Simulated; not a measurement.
# Lattice dynamics of InTe2 (built on the sites of a database entry of BiO2), part 2 of 2

Wanted: phonon frequencies of InTe2 (built on the sites of a database entry of BiO2) and what follows from them.

DFT PBE+D3(BJ), scalar-relativistic, plane waves, PAW.

So far. Step 4 (Tight relaxation): The forces vanish by symmetry and the pressure is 0.002 GPa, within the tolerances set. The cell now holds 31.75 Å³/atom. Step 5 (Zone-centre response): Before it was imposed, the acoustic sum rule was missed by 2.6e-5 eV/Å². Small misses are needed for a sound result but don't prove that mesh and cutoff are converged. The lowest optical mode is real, 38.9 cm⁻¹. The relaxed cell has a = 7.249 Å (conventional setting).

The structure was built from a prototype and need not be the compound's stable phase.

### Step 6. The dispersion

Stability and thermal properties need the whole zone. Linear response on a 4×4×4 q mesh gives force constants as far as a supercell of that size would.

File input.yaml:

```yaml
crystal:
  lattice:
    - [0.0, 3.6246535423, 3.6246535423]
    - [3.6246535423, 0.0, 3.6246535423]
    - [3.6246535423, 3.6246535423, 0.0]
  atoms:
    - { symbol: In, position: [0.0, 0.0, 0.0] }
    - { symbol: Te, position: [0.75, 0.75, 0.75] }
    - { symbol: Te, position: [0.25, 0.25, 0.25] }
kpoints:
  mp_grid: { grid: [12, 12, 12] }
hamiltonian:
  xc: pbe
  dispersion: d3bj
scf:
  occupations: { method: methfessel_paxton, width: 0.2 }
output:
  eigenvalues: true
phonons:
  method: dfpt
  qmesh: [4, 4, 4]
  temperatures: { t_max: 1000, t_step: 50 }
  qpath:
    path:
      - [[0.0, 0.0, 0.0], [0.5, 0.0, 0.5], [0.625, 0.25, 0.625]]
      - [[0.375, 0.375, 0.75], [0.0, 0.0, 0.0], [0.5, 0.5, 0.5], [0.5, 0.25, 0.75], [0.5, 0.0, 0.5]]
    npoints: 10
```

Command:

```console
dft run input.yaml --threads 8 --pin off --max-ram 14336MiB --backend cpu --events-out ev --progress --plain --runs-dir out
```

Numbers of over 12 decimals in the logs are rounded to 6 here.

The log of the run:

```text
[...]
Crystal: 3 atoms, lattice volume = 95.242 Å³
Basis set: ecut = 420 eV, 1837 PW (Γ), exchange–correlation on 72×72×72 points (8 copies of the dense FFT grid, shifted against one another)
Bands: 27, of which v1, the nominal top of the filled ones, is band 23 counted from 1 (22 counted from 0)
Symmetry: 48 space group operations
k-points: 72 of 1728
[...]
SCF iter   1: F=—  HF=-19558.434355 eV  |F-HF|=—  |Δ(HF+E_count)|=         —  Δρ=2.27e-3  dr2=1.13e-2  ethr=1.77e-3  ⟨swp⟩=5.9  Hψ=8157  notcnv=0
[...]
SCF iter   9: F=-19558.430834 eV  HF=-19558.430834 eV  |F-HF|=3.64e-12  |Δ(HF+E_count)|=  9.82e-11  S|Δr|=    0.00e0  Δρ=3.37e-8  dr2=9.62e-13  ethr=1.00e-12  ⟨swp⟩=5.2  Hψ=10462  notcnv=0
SCF 1 converged in 9 iterations: F = -19558.430834 eV  dr2 = 9.62e-13
[...]
phonons: the bands overlap, so this run is a metal and interpolates without the dipole-dipole term. If the crystal is really an insulator or semiconductor, its LO-TO splitting is missing
NSCF: frozen V_eff on 72 k-points
[...]
DFPT response loops at q = (0, 0, 0) (fractional): preconditioner auto → Kerker (q_TF=auto, 2.408 Å⁻¹) (partly filled bands, converged f_vac=0.066); β = 1.00, the filter's whole step (`scf.mixing.beta` (0.50) is not read by the response loops under this deck's `scf.mixing.preconditioner`; to damp them name `kerker` or `kerker_dos`, under which they read `scf.mixing.beta`, and type it under 1.00, their step now; both keys bind the ground state too); Broyden in place of MSR1
[...]
SCF converged after 9 iterations
[...]
Free energy (F): -19558.430834 eV
[...]
Internal energy: -19558.429184 eV  (E = F + TS)
E sigma→0 (E₀):  -19558.430421 eV
Entropy (-TS):   -0.001650 eV (-0.550 meV/atom)
Fermi energy:    8.902955 eV
[...]
--- Band table (eV; the first three rows and the last of 72) ---
  k-point 0: bands = [... 19 lower, 6.1193, 6.7689, 7.8458, 7.8458, 7.8458, 10.8389, 10.8389, 10.8389]
  k-point 1: bands = [... 19 lower, 6.1009, 6.4431, 7.7893, 7.7893, 8.4478, 10.8991, 10.9108, 10.9108]
  k-point 2: bands = [... 19 lower, 6.0577, 6.3695, 7.6280, 7.6280, 9.2466, 11.1505, 11.1505, 11.2609]
  k-point 71: bands = [... 19 lower, 6.4200, 6.4200, 9.0157, 9.7319, 9.7320, 11.9101, 13.7801, 13.7801]
--- Phonons (Γ-DFPT): 2 representative perturbations + reference (Σ response iterations 6) ---
  ASR residual: 2.623e-5 → 0.000e0 eV/Å²; symmetrization residual: 4.963e-5 eV/Å²
[...]
ASR residual per site (eV/Å²): 2.62e-5 2.17e-5 2.17e-5
  Γ frequencies (cm⁻¹): 0.00 0.00 0.00 38.93 38.93 38.93 88.92 88.92 88.92
--- Phonons (arbitrary-q DFPT): 8 irreducible q on the 4×4×4 mesh ---
  q = [0.0000, 0.0000, 0.0000] (star 1, of the zone-centre solve; hermiticity 4.31e-5, symmetrization 8.89e-12): -0.00 -0.00 -0.00 38.93 38.93 38.93 88.92 88.92 88.92
  q = [0.0000, 0.0000, 0.2500] (star 8, 2 solved perturbations on 936 of 1728 k-point pairs; hermiticity 2.22e-5, symmetrization 1.31e-11): -38.20 -38.20 -28.92 31.03 49.92 49.92 84.12 87.66 87.66
[...]
q = [0.0000, 0.2500, 0.2500] (star 6, 4 solved perturbations in 1608 linear systems a pass and spin channel, the states on 510 of 1728 k-point pairs; hermiticity 2.50e-5, symmetrization 6.90e-13): -68.61 -26.62 -26.62 14.57 47.78 47.78 77.91 97.75 97.75
[...]
sum rule: each row above includes the acoustic sum rule's correction from the zone centre's row sums; it moved no ω² by more than (0.25 cm⁻¹)²
  mesh force constants: q→R imaginary residual 8.84e-18; ASR residual 2.623e-5 → 0.000e0 eV/Å²; symmetrization residual 1.776e-15 eV/Å²
  interpolated dispersion: 62 rows × 9 modes
  density of states and harmonic sums: on the 16×16×16 q-mesh, interpolated from the force constants of a 4×4×4 supercell (no non-analytic term)
  largest difference from the sums on the solved wave vectors: F 2.76e-2 eV, S 3.41e-5 and C_V 6.48e-6 eV/K
  zero-point energy: 0.021324 eV/cell   skipped modes (ω ≤ 0): 592, of them read as no rigid motion or as one in doubt: 589 (4.205e0 modes/cell left out, lowest -89.68 cm⁻¹)   left out of the sums: 4.67e-1 of the cell's modes: C_V's classical limit lies that fraction below 3 k_B per atom; for a crystal, a wire or a layer, F and S can be off by more, and a phonons.interpolated_qmesh denser along its periods is the remedy for the sampling
```

The job ended after 6.9 min (8 threads of Intel Xeon Platinum 8488C (Sapphire Rapids), shared host; peak memory 8.1 GiB).

Numbers from this step:

```yaml
sum_rule_residual_before_enforcement: 2.62e-5 eV/Å²
lowest_frequency_on_the_path: -89.70 cm⁻¹
highest_frequency_on_the_path_or_at_a_solved_wavevector: 103.2 cm⁻¹
lowest_mode_on_the_q_mesh_acoustic_modes_at_gamma_apart: -89.16 cm⁻¹
```

Frequencies (cm⁻¹) solved at each irreducible wavevector; negative means imaginary. Frequencies by wavevector, by row:

```
q in reciprocal lattice units  star  mode 1  mode 2  mode 3  mode 4  mode 5  mode 6  mode 7  mode 8  mode 9
                        0 0 0     1       0       0       0    38.9    38.9    38.9    88.9    88.9    88.9
                     0 0 0.25     8   -38.2   -38.2   -28.9      31    49.9    49.9    84.1    87.7    87.7
                     0 0 -0.5     4   -64.5   -41.6   -41.6   -36.4      42      42      88      88    89.5
                  0 0.25 0.25     6   -68.6   -26.6   -26.6    14.6    47.8    47.8    77.9    97.8    97.8
                  0 0.25 -0.5    24     -83   -56.3   -48.7   -18.3   -14.8    44.3    85.1    95.9    98.3
                 0 0.25 -0.25    12   -53.5   -48.1   -44.5   -37.9    20.7    40.2    86.2    89.7    94.3
                  0 -0.5 -0.5     3   -89.2     -62     -62   -31.3   -31.3    60.5    75.3   103.1   103.1
              0.25 -0.5 -0.25     6   -81.7     -70   -51.8   -51.8   -32.6    57.9    85.8    85.8   103.2
```

Interpolated from a 4×4×4 q mesh. Phonon branches along the path, in cm⁻¹:

```
    point  branch 1  branch 2  branch 3  branch 4  branch 5  branch 6  branch 7  branch 8  branch 9
        Γ         0         0         0        39        39        39        89        89        89
  halfway       -69       -27       -27        15        48        48        78        98        98
        X       -89       -62       -62       -31       -31        60        75       103       103
  halfway       -89       -63       -62       -34       -31        61        78       101       102
        U       -85       -63       -57       -38       -34        55        82        98        99
jump to K       -85       -63       -57       -38       -34        55        82        98        99
  halfway       -49       -34       -33        -5        42        43        86        88        92
        Γ         0         0         0        39        39        39        89        89        89
  halfway       -38       -38       -29        31        50        50        84        88        88
        L       -64       -42       -42       -36        42        42        88        88        90
  halfway       -76       -57       -41       -32       -12        33        87        91        98
        W       -82       -70       -52       -52       -33        58        86        86       103
  halfway       -88       -65       -63       -35       -33        61        80        97       103
        X       -89       -62       -62       -31       -31        60        75       103       103
```

The phonon branches as a text plot (rows in cm⁻¹):

```
     99 |      **************                        ************
     91 |******             *****************************  ***
     83 |  **           *************    ******        *******
     75 |    ***********                                      ***
     67 |
     59 |           ******                               ********
     51 |  *****  **      **               ****         *
     43 | *      *          **********  ***    ****    *
     35 |**     *              *    ******* *      *  *
     27 |  *                      **      ** *      **
     19 |        *               *       *           *
     11 |      *                  ****  *  *  *
      3 |*                   **       **
     -5 | **                    *   **  *
    -13 | * *                    *** *                *
    -21 |  ****   **             *       *     *    ** *
    -29 |   *  *    ******     **   *     ***   * **  * ****  ***
    -37 |       *      ******   * **        *    * *****    ***
    -45 |        *         *******           *******   **  *
    -54 |    **   **      * ***               *     ***  ***
    -62 |           ********                   ****    **   *****
    -70 |      *            *                      ***   ****
    -78 |       *          *                          ****
    -86 |        **********                               *******
         Γ           X  U|K            Γ         L        W     X
```

Tetrahedra on a 16×16×16 mesh, mean over bins of 2 cm-1. Interpolated from a 4×4×4 q mesh. The phonon density of states by wavenumber; read off at these points:

wavenumber (cm⁻¹), phonon density of states (1/cm⁻¹/cell) and a bar:
```
    -89.0      0.034 #####
    -83.0      0.031 ####
    -79.0      0.030 ####
    -73.0      0.023 ###
    -69.0      0.023 ###
    -63.0      0.058 ########
    -57.0      0.062 ########
    -53.0      0.066 #########
    -47.0      0.081 ###########
    -43.0      0.111 ###############
    -37.0      0.057 ########
    -31.0      0.091 ############
    -27.0      0.065 #########
    -21.0      0.043 ######
    -17.0      0.031 ####
    -11.0      0.017 ##
     -5.0      0.012 ##
     -1.0      0.011 #
      5.0      0.011 #
      9.0      0.012 ##
     15.0      0.014 ##
     19.0      0.014 ##
     25.0      0.014 ##
     31.0      0.020 ###
     35.0      0.028 ####
     41.0      0.088 ############
     45.0      0.088 ############
     51.0      0.048 #######
     57.0      0.021 ###
     61.0      0.009 #
     67.0      0.000 
     71.0      0.000 
     77.0      0.007 #
     83.0      0.080 ###########
     87.0      0.222 ##############################
     93.0      0.132 ##################
     97.0      0.111 ###############
    103.0      0.055 #######
```

The partial phonon density of states has structure finer than the step of the table below, so its rows give means over 5 cm⁻¹, whole bins alone (the curve runs from -99.7 to 116 cm⁻¹). Peaks (cm⁻¹: height): In -31.8: 0.0292, 42.8: 0.0194, 87.6: 0.136; Te -82.1: 0.0325, -44.0: 0.0774, -33.2: 0.0602, 23.8: 0.0168, 44.2: 0.0678, 91.7: 0.0548.

Phonopy on the run's constants, 13x13x13 mesh, Gaussian sigma 2.0 cm-1. Interpolated from a 4×4×4 q mesh. Partial phonon density of states against wavenumber; means over each step; values in 1/cm⁻¹/cell:

```
wavenumber (cm⁻¹)       In       Te
              -95   3.0e-6   9.5e-4
              -90   1.1e-4   0.0167
              -85   4.7e-4   0.0293
              -80   9.8e-4   0.0300
              -75  0.00139   0.0240
              -70  0.00159   0.0230
              -65  0.00278   0.0403
              -60  0.00434   0.0577
              -55  0.00604   0.0552
              -50   0.0104   0.0639
              -45   0.0182   0.0744
              -40   0.0162   0.0564
              -35   0.0234   0.0568
              -30   0.0244   0.0526
              -25   0.0154   0.0389
              -20  0.00913   0.0292
              -15  0.00600   0.0198
              -10  0.00357   0.0110
               -5  0.00188  0.00883
                0   4.6e-4  0.00354
                5  0.00125  0.00726
               10  0.00189   0.0120
               15  0.00323   0.0131
               20  0.00306   0.0125
               25  0.00240   0.0136
               30  0.00282   0.0131
               35  0.00666   0.0319
               40   0.0138   0.0482
               45   0.0158   0.0645
               50  0.00754   0.0463
               55  0.00217   0.0231
               60   5.2e-4   0.0129
               65   3.1e-5  0.00154
               70   7.8e-5   6.6e-6
               75  0.00493   6.3e-4
               80   0.0357  0.00786
               85    0.109   0.0341
               90    0.112   0.0535
               95   0.0698   0.0526
              100   0.0484   0.0462
              105   0.0124   0.0127
              110   1.8e-4   1.9e-4
```

Symmetry leaves 8 wavevectors to solve. The lowest mode among them, the acoustic zeros apart, lies at q = (0, -0.5, -0.5) and is imaginary, 89.2i cm⁻¹, so the energy falls along it.

### Step 7. Isotope substitution, element In, natural mass 114.818 amu

An isotope changes the mass and not the force constants, so no new electronic calculation is needed; the shifts show which modes move this element.

The same force constants with the mass of In changed from 114.818 to 112.904 u (phonopy, no LO-TO term). Both lists are sorted by frequency; levels can cross, so a row need not hold one and the same mode. Modes under 3 cm⁻¹ are left out. Isotope shifts, by row:

```
          q  rank  natural mass (cm⁻¹)  changed mass (cm⁻¹)
      0 0 0     4                38.93                38.93
      0 0 0     5                38.93                38.93
      0 0 0     6                38.93                38.93
      0 0 0     7                88.92                89.43
      0 0 0     8                88.92                89.43
      0 0 0     9                88.92                89.43
   0 0 0.25     1                -38.2               -38.28
   0 0 0.25     2                -38.2               -38.28
   0 0 0.25     3               -28.92               -28.94
   0 0 0.25     4                31.03                31.08
   0 0 0.25     5                49.92                49.96
   0 0 0.25     6                49.92                49.96
   0 0 0.25     7                84.12                84.63
   0 0 0.25     8                87.66                88.15
   0 0 0.25     9                87.66                88.15
   0 0 -0.5     1               -64.45               -64.52
   0 0 -0.5     2               -41.62               -41.72
   0 0 -0.5     3               -41.62               -41.72
   0 0 -0.5     4               -36.38               -36.38
   0 0 -0.5     5                41.99                41.99
   0 0 -0.5     6                41.99                41.99
   0 0 -0.5     7                88.05                88.57
   0 0 -0.5     8                88.05                88.57
   0 0 -0.5     9                89.48                90.14
0 0.25 0.25     1               -68.61               -68.61
0 0.25 0.25     2               -26.62               -26.69
0 0.25 0.25     3               -26.62               -26.69
0 0.25 0.25     4                14.57                14.59
0 0.25 0.25     5                47.78                47.87
0 0.25 0.25     6                47.78                47.87
0 0.25 0.25     7                77.91                78.49
0 0.25 0.25     8                97.75                98.15
0 0.25 0.25     9                97.75                98.15
```

A mode of this element alone would shift by +0.84 %. The highest zone-centre frequency without the field goes from 88.9 to 89.4 cm⁻¹ (+0.6 %). The product of the frequency ratios over all optical modes at Γ is 1.017; the product rule, (m/m′)^(3k/2) (M′/M)^(3/2) with k = 1 such atoms and M the mass of the cell, gives 1.018.

### Step 8. Another isotope, element Te, natural mass 127.6 amu

The same for Te, from 127.60 to 129.91 u.

A mode of this element alone would shift by -0.89 %. The highest zone-centre frequency without the field goes from 88.9 to 88.7 cm⁻¹ (-0.3 %). The product of the frequency ratios over all optical modes at Γ is 0.965; the product rule, (m/m′)^(3k/2) (M′/M)^(3/2) with k = 2 such atoms and M the mass of the cell, gives 0.965.

### Step 9. Outcome

| Property | Result |
| --- | --- |
| space group after relaxation (within 0.01 Å) | Fm-3m |
| volume per atom | 31.7 Å³ |
| electronic character | no gap on this mesh |
| highest optical mode at the zone centre (no LO-TO term) | 88.9 cm⁻¹ |
| lowest optical zone-centre mode | 38.9 cm⁻¹ |
| lowest mode on the q mesh (acoustic modes at Γ apart) | -89.2 cm⁻¹ |
| highest frequency on the path or at a solved wavevector | 103 cm⁻¹ |
| imaginary modes on the 4×4×4 q mesh | yes |

In words: Modes are clearly imaginary (beyond 10i cm⁻¹) at 7 of the 8 irreducible wavevectors, most at q = (0, -0.5, -0.5) (89.2i cm⁻¹), so this structure is not a minimum of the energy. The optical modes at Γ span 39 to 89 cm⁻¹. The highest mode in this list at Γ, 88.9 cm⁻¹, has its largest share on In (69 % of the kinetic energy). With no gap, or one that is small against the smearing, the frequencies hang on the k mesh and the smearing, most of all near Kohn anomalies. The phonon runs are without spin polarisation, although the cell has an odd electron count. Spin-orbit coupling is left out, which can matter for the heavy elements here. In the phonons the program treats the change of the C6 weights of the dispersion term with coordination only in part. The starting cell was built on a prototype and not taken from a measurement, so the phase need not exist. These are harmonic frequencies at zero temperature: anharmonic shifts, linewidths and thermal expansion are left out.

[Logs are printed without paths, hosts, clocks, repeated set-up lines and the standing remarks that a program may print on its own settings, such as how far it seeks lower states.]

[Hosts, paths, dates, database ids (printed as entryN), source tags and the programs' standing remarks are cut or masked in the printed files.]
